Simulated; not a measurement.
**SnPt3 (Pm-3m): electron–phonon coupling and resistivity**

Aim: how strongly do electrons couple to phonons in SnPt3 (Pm-3m), and what resistivity does that give?

Calculated with an electronic-structure code; DFT PBEsol, scalar-relativistic, plane waves, PAW.

This is a report of a sequence of runs, with most program output left out.

## (1) Starting point

Symmetry: Pm-3m, No. 221, cubic system. Conventional cell: a = 4.000 Å, b = 4.000 Å, c = 4.000 Å, α = 90.00°, β = 90.00°, γ = 90.00°. Nearest to Sn lie 12 Pt at 2.83 Å. Nearest to Pt lie 4 Sn at 2.83 Å and 8 Pt at 2.83 Å. Farther neighbours are not listed.

## (2) Relaxation

The structure is brought to rest under this functional.

Contents of input.yaml:

```yaml
crystal:
  lattice:
    - [4.0, 0.0, 0.0]
    - [0.0, 4.0, 0.0]
    - [0.0, 0.0, 4.0]
  atoms:
    - { symbol: Sn, position: [0.0, 0.0, 0.0] }
    - { symbol: Pt, position: [0.0, 0.5, 0.5] }
    - { symbol: Pt, position: [0.5, 0.0, 0.5] }
    - { symbol: Pt, position: [0.5, 0.5, 0.0] }
kpoints:
  mp_grid: { grid: [8, 8, 8] }
hamiltonian:
  xc: pbesol
scf:
  occupations: { method: gaussian, width: 0.1 }
output:
  forces: true
  stress: true
  eigenvalues: true
  write_density: true
  write_potential: true
  elf: true
  volumetric_format: npy
relax:
  adjacent_minimum: "off"
  f_tol: 0.005
  max_steps: 80
  cell: { stress_tol: 0.05 }
```

Launch:

```bash
> dft run input.yaml --threads 4 --pin off --max-ram 10240MiB --backend cpu --events-out ev --progress --plain --runs-dir out
```

It took 5.3 s on 4 threads of Arm Neoverse V2, shared host; peak memory 0.43 GiB; 20 s of CPU time.

The steps of the relaxation:

| step | energy less that of the first step (eV) | largest force component (eV/Å) | pressure (GPa) | volume (Å³) |
| --- | --- | --- | --- | --- |
| 1 | 0.0000 | 0.0000 | 1.07 | 64.00 |
| 2 | 0.0045 | 0.0000 | -2.33 | 64.97 |
| 3 | -0.0008 | 0.0000 | -0.02 | 64.30 |
| 4* | -0.0010 | 0.0000 | -0.03 | 64.30 |

Relaxation steps marked * repeat the geometry before them on a plane-wave basis chosen anew for their cell, so energy and pressure can jump there. Relaxation step 2 was tried and not accepted.

Forces are held to the 48 operations that the run works with; a distortion that breaks them can't arise in this run.

| conventional cell, symmetrised | before | after | change |
| --- | --- | --- | --- |
| a (Å) | 4.000 | 4.006 | +0.2 % |
| b (Å) | 4.000 | 4.006 | +0.2 % |
| c (Å) | 4.000 | 4.006 | +0.2 % |
| volume (Å³/atom) | 16.00 | 16.08 | +0.5 % |

Final coordinates:

```xyz
4
Lattice="4.0063 0.0000 0.0000 0.0000 4.0063 0.0000 0.0000 0.0000 4.0063" Properties=species:S:1:pos:R:3 pbc="T T T"
Sn    0.0000    0.0000    0.0000
Pt    0.0000    2.0032    2.0032
Pt    2.0032    0.0000    2.0032
Pt    2.0032    2.0032    0.0000
```

Numbers from this step:

- pressure: -0.02594 GPa
- volume per atom: 16.08 Å³
- metallic on mesh: yes
- gap on the k-mesh: 0 eV

ELF in the ac plane at fractional y = 0.000, with atoms of Sn and Pt within 0.2 Å of it. It is the smooth field of the valence electrons, not physical close to the nuclei.

Values, 14 rows by 14 columns, each cell a mean:
```
0.01 0.03 0.19 0.26 0.23 0.21 0.15 0.14 0.17 0.22 0.24 0.26 0.11 0.02
0.08 0.13 0.25 0.25 0.25 0.24 0.20 0.20 0.21 0.25 0.25 0.26 0.21 0.11
0.25 0.26 0.25 0.27 0.29 0.29 0.28 0.28 0.28 0.29 0.29 0.26 0.26 0.26
0.24 0.24 0.26 0.30 0.31 0.34 0.39 0.41 0.37 0.33 0.31 0.29 0.25 0.24
0.21 0.22 0.26 0.30 0.37 0.49 0.60 0.61 0.57 0.46 0.33 0.29 0.25 0.22
0.16 0.18 0.24 0.30 0.45 0.60 0.67 0.67 0.65 0.57 0.37 0.28 0.21 0.17
0.12 0.15 0.23 0.30 0.50 0.64 0.67 0.67 0.67 0.61 0.41 0.28 0.20 0.14
0.14 0.16 0.23 0.30 0.48 0.62 0.67 0.67 0.67 0.60 0.39 0.28 0.20 0.15
0.20 0.21 0.26 0.29 0.39 0.53 0.62 0.64 0.60 0.49 0.34 0.29 0.24 0.21
0.22 0.23 0.27 0.30 0.33 0.39 0.48 0.50 0.45 0.37 0.31 0.29 0.25 0.23
0.26 0.26 0.25 0.27 0.30 0.29 0.30 0.30 0.30 0.30 0.30 0.27 0.25 0.26
0.16 0.20 0.26 0.25 0.27 0.26 0.23 0.23 0.24 0.26 0.26 0.25 0.25 0.19
0.01 0.05 0.20 0.26 0.23 0.21 0.16 0.15 0.18 0.22 0.24 0.26 0.13 0.03
0.00 0.01 0.16 0.26 0.22 0.20 0.14 0.12 0.16 0.21 0.24 0.25 0.08 0.01
```
Columns run along a (4.0 Å), rows up along c (4.0 Å). Atoms in or near the plane, at fractional coordinates: Sn at (0.00, 0.00), Pt at (0.50, 0.50).

Valence density in the ac plane at fractional y = 0.000, with atoms of Sn and Pt within 0.2 Å of it. It is the smooth field of the valence electrons, not physical close to the nuclei.

Values in e/Å³, 14 rows by 14 columns, each cell a mean:
```
12  8  2  1  0  0  0  0  0  0  0  1  4  9
 5  3  1  1  0  0  0  0  0  0  0  1  2  4
 1  1  0  0  0  0  0  0  0  0  0  0  1  1
 0  0  0  0  0  1  1  1  1  1  0  0  0  0
 0  0  0  0  1  2  4  5  4  2  1  0  0  0
 0  0  0  0  2  5  8  9  7  4  1  0  0  0
 0  0  0  1  2  6 11 12  9  5  1  0  0  0
 0  0  0  1  2  5 10 11  8  4  1  0  0  0
 0  0  0  0  1  3  5  6  5  2  1  0  0  0
 0  0  0  0  1  1  2  2  2  1  0  0  0  0
 1  1  0  0  0  0  1  1  0  0  0  0  1  1
 3  2  1  0  0  0  0  0  0  0  0  0  1  2
10  6  2  1  0  0  0  0  0  0  0  1  3  8
15 10  3  1  0  0  0  0  0  0  0  1  5 12
```
Columns run along a (4.0 Å), rows up along c (4.0 Å). Atoms in or near the plane, at fractional coordinates: Sn at (0.00, 0.00), Pt at (0.50, 0.50).

Electrostatic potential energy in the ac plane at fractional y = 0.000, with atoms of Sn and Pt within 0.2 Å of it. With pseudopotentials it is smooth inside the atoms' cores, unlike the true potential.

Ten even steps from '_' (-55 eV) to '@' (40 eV), each cell a mean:
```
@@@@****##%%%%%%%%####**##@@
%%##****##%%%%%%%%####****##
******##################****
**##########**++**##########
########**==::::--++########
%%%%%%##++::______--**##%%%%
%%%%%%##==..______::++##%%%%
%%%%%%##==..______::**##%%%%
%%%%####**--....::==####%%%%
##########**====++**########
******##################****
##******####%%%%%%####******
@@@@****##%%%%%%%%####**##@@
@@@@##**##%%%%%%%%##****%%@@
```
Columns run along a (4.0 Å; values clipped at the 3rd and 97th percentile), rows up along c (4.0 Å). Atoms in or near the plane, at fractional coordinates: Sn at (0.00, 0.00), Pt at (0.50, 0.50).

The largest force is now zero by symmetry and the largest stress component 0.026 GPa, small enough for phonons.

## (3) Phonons: q 2×2×2, k 4×4×4

Before any scattering is computed, the phonons show whether the structure is a minimum.

Contents of input.yaml:

```yaml
crystal:
  lattice:
    - [4.0063054515, 0.0, 0.0]
    - [0.0, 4.0063054515, 0.0]
    - [0.0, 0.0, 4.0063054515]
  atoms:
    - { symbol: Sn, position: [0.0, 0.0, 0.0] }
    - { symbol: Pt, position: [0.0, 0.5, 0.5] }
    - { symbol: Pt, position: [0.5, 0.0, 0.5] }
    - { symbol: Pt, position: [0.5, 0.5, 0.0] }
kpoints:
  mp_grid: { grid: [4, 4, 4] }
hamiltonian:
  xc: pbesol
scf:
  occupations: { method: methfessel_paxton, width: 0.2 }
output:
  eigenvalues: true
phonons:
  method: dfpt
  qmesh: [2, 2, 2]
  temperatures: { t_max: 1000, t_step: 50 }
  qpath:
    path:
      - [[0.0, 0.0, 0.0], [0.0, 0.5, 0.0], [0.5, 0.5, 0.0], [0.0, 0.0, 0.0], [0.5, 0.5, 0.5], [0.0, 0.5, 0.0]]
      - [[0.5, 0.5, 0.5], [0.5, 0.5, 0.0]]
    npoints: 10
```

Run time: 40 s. Hardware: 4 threads; peak memory 0.61 GiB; 2.5 min of CPU time.

Numbers from this step:

```yaml
zero_point_energy: 0.08155 eV/cell
share_of_imaginary_modes_in_the_plain_interpolation_between_solved_wavevectors: 0
highest_frequency_solved_or_plainly_interpolated: 182 cm⁻¹
debye_temperature_second_moment: 218 K
```

Solved on the 2×2×2 mesh alone; all other wavevectors are interpolated. Phonon branches along the path, in cm⁻¹:

| point | branch 1 | branch 2 | branch 3 | branch 4 | branch 9 | branch 10 | branch 11 | branch 12 |
| --- | --- | --- | --- | --- | --- | --- | --- | --- |
| Γ | 0 | 0 | 0 | 93 | 104 | 176 | 176 | 176 |
| halfway | 39 | 39 | 74 | 89 | 120 | 167 | 167 | 170 |
| X | 67 | 67 | 74 | 74 | 138 | 148 | 148 | 165 |
| halfway | 52 | 71 | 76 | 84 | 136 | 150 | 154 | 162 |
| M | 36 | 81 | 81 | 89 | 150 | 158 | 158 | 159 |
| halfway | 42 | 54 | 76 | 88 | 137 | 158 | 164 | 165 |
| Γ | 0 | 0 | 0 | 93 | 104 | 176 | 176 | 176 |
| halfway | 45 | 45 | 61 | 96 | 137 | 164 | 164 | 166 |
| R | 20 | 20 | 20 | 81 | 180 | 180 | 180 | 182 |
| halfway | 47 | 53 | 56 | 89 | 155 | 162 | 164 | 168 |
| X | 67 | 67 | 74 | 74 | 138 | 148 | 148 | 165 |
| jump to R | 20 | 20 | 20 | 81 | 180 | 180 | 180 | 182 |
| halfway | 29 | 50 | 50 | 91 | 169 | 169 | 170 | 172 |
| M | 36 | 81 | 81 | 89 | 150 | 158 | 158 | 159 |

Lowest modes at the softest wavevector of the mesh. Modes at q = (0.500, 0.500, 0.500), with each element's share of the kinetic energy:

| mode | frequency (cm⁻¹) | Sn % | Pt % |
| --- | --- | --- | --- |
| 1 | 19.5 | 0 | 100 |
| 2 | 19.5 | 0 | 100 |
| 3 | 19.5 | 0 | 100 |
| 4 | 80.8 | 65 | 35 |
| 5 | 80.8 | 65 | 35 |
| 6 | 80.8 | 65 | 35 |

Displacements in mode 3 (19.5 cm⁻¹), the largest set to 1, in the home cell:
```
Sn1  0.00  0.00  0.00
Pt2  0.00 -0.01  1.00
Pt3  0.01  0.00  0.03
Pt4 -1.00 -0.03  0.00
```

Displacements in mode 4 (80.8 cm⁻¹), the largest set to 1, in the home cell:
```
Sn1 -0.02  0.59  1.00
Pt2  0.00  0.40  0.24
Pt3  0.40  0.00 -0.01
Pt4  0.24 -0.01  0.00
```

Among the solved wavevectors the lowest mode, translations apart, is 19.5 cm⁻¹, so these are real on this k mesh.

## (4) Coupling and resistivity: q 2×2×2, k 4×4×4, scattering 8×8×8

A first run on coarse meshes.

Edit input.yaml of step 3 so:

```diff
@@ -27 +27,6 @@
     npoints: 10
+  electrical_resistivity:
+    mesh: [8, 8, 8]
+    temperatures: [20.0, 50.0, 77.0, 100.0, 150.0, 200.0, 300.0, 400.0, 600.0, 800.0]
+  superconductivity: { mesh: [8, 8, 8], eliashberg_equations: false }
+  electron_occupations: "off"
```

Elapsed: 63 s, on 4 threads; peak memory 0.85 GiB.

This step gave:

| Quantity | Value |
| --- | --- |
| resistivity at 300 K | 40.83 μΩ cm |
| coupling constant λ | 0.2081 |
| density of states at the Fermi level | 0.5383 states/eV a spin and cell |
| log mean phonon energy ħω_log | 7.688 meV |
| transport coupling constant λ_tr | 0.2335, 0.2335, 0.2335 (xx, yy, zz) |
| Drude plasma energy | 2.498, 2.498, 2.498 eV (xx, yy, zz) |
| resistivity times mean free path | 33.02, 33.02, 33.02 × 10⁻¹⁶ Ω m² (xx, yy, zz) |
| second-moment phonon energy ħω₂ | 9.921 meV |

The Eliashberg function α²F has structure finer than the step of the table below, so its rows give means over 0.5 meV, whole bins alone (the curve runs from 0.088 to 22.5 meV). Peaks (meV: height): α²F 5.02: 0.095, 8.90: 0.0539, 12.07: 0.171, 20.36: 0.0763; α²F tr 5.02: 0.122, 8.90: 0.066, 11.72: 0.187, 20.53: 0.0802.

Table of Eliashberg function α²F by phonon energy; means over each step:

| phonon energy (meV) | α²F | α²F tr |
| --- | --- | --- |
| 0.5 | 0 | 0 |
| 1.0 | 3.9e-5 | 1.0e-5 |
| 1.5 | 2.1e-4 | 1.0e-4 |
| 2.0 | 6.1e-4 | 2.9e-4 |
| 2.5 | 0.00373 | 0.00405 |
| 3.0 | 0.0150 | 0.0199 |
| 3.5 | 0.0262 | 0.0353 |
| 4.0 | 0.0449 | 0.0570 |
| 4.5 | 0.0680 | 0.0866 |
| 5.0 | 0.0902 | 0.115 |
| 5.5 | 0.0875 | 0.102 |
| 6.0 | 0.0617 | 0.0611 |
| 6.5 | 0.0372 | 0.0324 |
| 7.0 | 0.0286 | 0.0248 |
| 7.5 | 0.0289 | 0.0254 |
| 8.0 | 0.0336 | 0.0317 |
| 8.5 | 0.0456 | 0.0498 |
| 9.0 | 0.0496 | 0.0613 |
| 9.5 | 0.0305 | 0.0383 |
| 10.0 | 0.0144 | 0.0149 |
| 10.5 | 0.0478 | 0.0567 |
| 11.0 | 0.103 | 0.119 |
| 11.5 | 0.136 | 0.161 |
| 12.0 | 0.159 | 0.176 |
| 12.5 | 0.128 | 0.119 |
| 13.0 | 0.120 | 0.0986 |
| 13.5 | 0.0915 | 0.0788 |
| 14.0 | 0.0625 | 0.0646 |
| 14.5 | 0.0503 | 0.0556 |
| 15.0 | 0.0406 | 0.0467 |
| 15.5 | 0.0308 | 0.0381 |
| 16.0 | 0.0221 | 0.0302 |
| 16.5 | 0.0137 | 0.0197 |
| 17.0 | 0.00802 | 0.0108 |
| 17.5 | 0.00712 | 0.00773 |
| 18.0 | 0.00569 | 0.00669 |
| 18.5 | 0.00654 | 0.00752 |
| 19.0 | 0.0110 | 0.0105 |
| 19.5 | 0.0182 | 0.0191 |
| 20.0 | 0.0297 | 0.0335 |
| 20.5 | 0.0594 | 0.0697 |
| 21.0 | 0.0349 | 0.0383 |
| 21.5 | 0.0140 | 0.0118 |
| 22.0 | 0.00167 | 0.00215 |

Resistivity, by row:

| T (K) | ρ_xx (μΩ cm) | ρ_yy | ρ_zz | ρ by Ziman's lowest order, mean | ρ by relaxation times, mean | within 2 % of the coarser mesh |
| --- | --- | --- | --- | --- | --- | --- |
| 20 | 0.5714 | 0.5714 | 0.5714 | 0.9459 | 0.5664 | no |
| 50 | 4.423 | 4.423 | 4.423 | 5.407 | 4.445 | no |
| 77 | 8.61 | 8.61 | 8.61 | 9.951 | 8.724 | no |
| 100 | 12.1 | 12.1 | 12.1 | 13.78 | 12.29 | no |
| 150 | 19.44 | 19.44 | 19.44 | 21.99 | 19.77 | no |
| 200 | 26.62 | 26.62 | 26.62 | 30.23 | 27.06 | no |
| 300 | 40.83 | 40.83 | 40.83 | 47.32 | 41.44 | no |
| 400 | 55.25 | 55.25 | 55.25 | 65.7 | 55.97 | no |
| 600 | 83.97 | 83.97 | 83.97 | 104.7 | 84.66 | no |
| 800 | 111.5 | 111.5 | 111.5 | 142.9 | 111.9 | no |

By its own test the run is not converged in the mesh. λ = 0.208 and 40.8 μΩ cm at 300 K. The run's own test puts 32 % between its two finest meshes on the component of the resistivity at 300 K that moves most, so it is not converged. By the run's own test λ moves by 425 % between its two finest scattering meshes.

## (5) Electron–phonon run: q 2×2×2, k 6×6×6, scattering 8×8×8

The next rung changes the k mesh of the density and its response.

Edit input.yaml of step 4 so:

```diff
@@ -11,3 +11,3 @@
 kpoints:
-  mp_grid: { grid: [4, 4, 4] }
+  mp_grid: { grid: [6, 6, 6] }
 hamiltonian:
@@ -30,3 +30,2 @@
     temperatures: [20.0, 50.0, 77.0, 100.0, 150.0, 200.0, 300.0, 400.0, 600.0, 800.0]
-  superconductivity: { mesh: [8, 8, 8], eliashberg_equations: false }
-  electron_occupations: "off"
+  superconductivity: { mesh: [8, 8, 8] }
```

It took 1.7 min on 4 threads; peak memory 0.81 GiB.

The run ended with an error.

The program's message: “electrical resistivity: the mode of lowest frequency at the wavevector [-0.5000, -0.5000, -0.5000] is imaginary, -6.68 cm⁻¹ (written negative): the force constants describe an unstable lattice; relax …”

The run stops because a mode is imaginary on the scattering mesh, where no scattering rate is defined; denser k meshes, other smearings and, between solved wavevectors, finer q meshes show whether the instability is real.

## (6) Electron–phonon run: Fermi–Dirac smearing of 0.25 eV

A wider smearing, here an electronic temperature near 2,900 K, can hold a lattice whose soft mode comes from sharp features of the Fermi surface; what follows then describes hot electrons.

Edit input.yaml of step 5 so:

```diff
@@ -15,3 +15,3 @@
 scf:
-  occupations: { method: methfessel_paxton, width: 0.2 }
+  occupations: { method: fermi_dirac, width: 0.25 }
 output:
```

Elapsed: 2.9 min, on 4 threads; peak memory 2.7 GiB.

Numbers from this step:

```
zero point energy                                 : 0.08054 eV/cell
highest frequency, solved or plainly interpolated : 180.5 cm⁻¹
Debye temperature (second moment)                 : 216 K
resistivity at 300 K                              : 41.61 μΩ cm
coupling constant λ                               : 0.2128
density of states at the Fermi level              : 0.5229 states/eV a spin and cell
log mean phonon energy ħω_log                     : 7.673 meV
transport coupling constant λ_tr                  : 0.2359, 0.2359, 0.2359 (xx, yy, zz)
Drude plasma energy                               : 2.496, 2.496, 2.496 eV (xx, yy, zz)
resistivity times mean free path                  : 33.52, 33.52, 33.52 × 10⁻¹⁶ Ω m² (xx, yy, zz)
second-moment phonon energy ħω₂                   : 9.844 meV
```

The Eliashberg function α²F has structure finer than the step of the table below, so its rows give means over 1 meV, whole bins alone (the curve runs from 0.087 to 22.3 meV). Peaks (meV: height): α²F 5.2: 0.106, 8.1: 0.0635, 11.1: 0.143, 11.6: 0.169, 20.7: 0.0842; α²F tr 5.2: 0.132, 8.1: 0.0698, 11.1: 0.181, 11.6: 0.186, 20.6: 0.072.

The Eliashberg function α²F by phonon energy; means over each step:

| phonon energy (meV) | α²F | α²F tr |
| --- | --- | --- |
| 1 | 5.6e-5 | 2.8e-5 |
| 2 | 6.6e-4 | 3.3e-4 |
| 3 | 0.0131 | 0.0161 |
| 4 | 0.0465 | 0.0582 |
| 5 | 0.0922 | 0.114 |
| 6 | 0.0611 | 0.0618 |
| 7 | 0.0317 | 0.0282 |
| 8 | 0.0506 | 0.0543 |
| 9 | 0.0325 | 0.0388 |
| 10 | 0.0485 | 0.0572 |
| 11 | 0.125 | 0.148 |
| 12 | 0.132 | 0.128 |
| 13 | 0.0903 | 0.0737 |
| 14 | 0.0483 | 0.0512 |
| 15 | 0.0331 | 0.0359 |
| 16 | 0.0211 | 0.0265 |
| 17 | 0.0142 | 0.0227 |
| 18 | 0.0117 | 0.0155 |
| 19 | 0.0113 | 0.0114 |
| 20 | 0.0262 | 0.0317 |
| 21 | 0.0536 | 0.0475 |

Resistivity, by row:

| T (K) | ρ_xx (μΩ cm) | ρ_yy | ρ_zz | ρ by Ziman's lowest order, mean | ρ by relaxation times, mean | within 2 % of the coarser mesh |
| --- | --- | --- | --- | --- | --- | --- |
| 20 | 0.5799 | 0.5799 | 0.5799 | 0.9441 | 0.5808 | no |
| 50 | 4.549 | 4.549 | 4.549 | 5.502 | 4.591 | no |
| 77 | 8.809 | 8.809 | 8.809 | 10.1 | 8.958 | no |
| 100 | 12.35 | 12.35 | 12.35 | 13.97 | 12.59 | no |
| 150 | 19.8 | 19.8 | 19.8 | 22.26 | 20.21 | yes |
| 200 | 27.09 | 27.09 | 27.09 | 30.61 | 27.65 | no |
| 300 | 41.61 | 41.61 | 41.61 | 48.19 | 42.4 | no |
| 400 | 56.36 | 56.36 | 56.36 | 67.38 | 57.25 | no |
| 600 | 85.96 | 85.96 | 85.96 | 108.1 | 86.68 | no |
| 800 | 113.1 | 113.1 | 113.1 | 147.8 | 113.3 | no |

Some states were left unconverged by the eigensolver. By its own test the run is not converged in the mesh. λ = 0.213 and 41.6 μΩ cm at 300 K, against 0.208 and 40.8 in the run with q 2×2×2, k 4×4×4, scattering 8×8×8 (+2.3 % and +1.9 %). The run's own test puts 30 % between its two finest meshes on the component of the resistivity at 300 K that moves most, more than that change; on the next coarser mesh the mean ρ changes by +3.4 % between the two runs, against +1.9 % on the finest. By the run's own test λ moves by 717 % between its two finest scattering meshes. A wide smearing, an electronic temperature of thousands of kelvin, holds the lattice stable and may only mask the instability.

## (7) Electron–phonon run: shifted k mesh

The k mesh is shifted off the zone centre.

input.yaml, the sections that differ from step 6:

```yaml
kpoints:
  mp_grid: { grid: [4, 4, 4], shift: [0.5, 0.5, 0.5] }
scf:
  occupations: { method: methfessel_paxton, width: 0.2 }
phonons:
  method: dfpt
  qmesh: [2, 2, 2]
  temperatures: { t_max: 1000, t_step: 50 }
  qpath:
    path:
      - [[0.0, 0.0, 0.0], [0.0, 0.5, 0.0], [0.5, 0.5, 0.0], [0.0, 0.0, 0.0], [0.5, 0.5, 0.5], [0.0, 0.5, 0.0]]
      - [[0.5, 0.5, 0.5], [0.5, 0.5, 0.0]]
    npoints: 10
  electrical_resistivity:
    mesh: [8, 8, 8]
    temperatures: [20.0, 50.0, 77.0, 100.0, 150.0, 200.0, 300.0, 400.0, 600.0, 800.0]
  superconductivity: { mesh: [8, 8, 8], eliashberg_equations: false }
  electron_occupations: "off"
# crystal, hamiltonian, output: as in step 6
```

Run time: 19 s. Hardware: 4 threads; peak memory 0.52 GiB.

The run ended with an error.

The program's message: “electrical resistivity: the mode of lowest frequency at the wavevector [-0.5000, -0.5000, -0.5000] is imaginary, -14.00 cm⁻¹ (written negative): the force constants describe an unstable lattice; relax …”

The run stops because a mode is imaginary on the scattering mesh, where no scattering rate is defined; denser k meshes, other smearings and, between solved wavevectors, finer q meshes show whether the instability is real.

[end of part 1 of 2]

[Logs are printed without paths, hosts, clocks, repeated set-up lines and the standing remarks that a program may print on its own settings, such as how far it seeks lower states.]

[Hosts, paths, dates, database ids (printed as entryN), source tags and the programs' standing remarks are cut or masked in the printed files.]
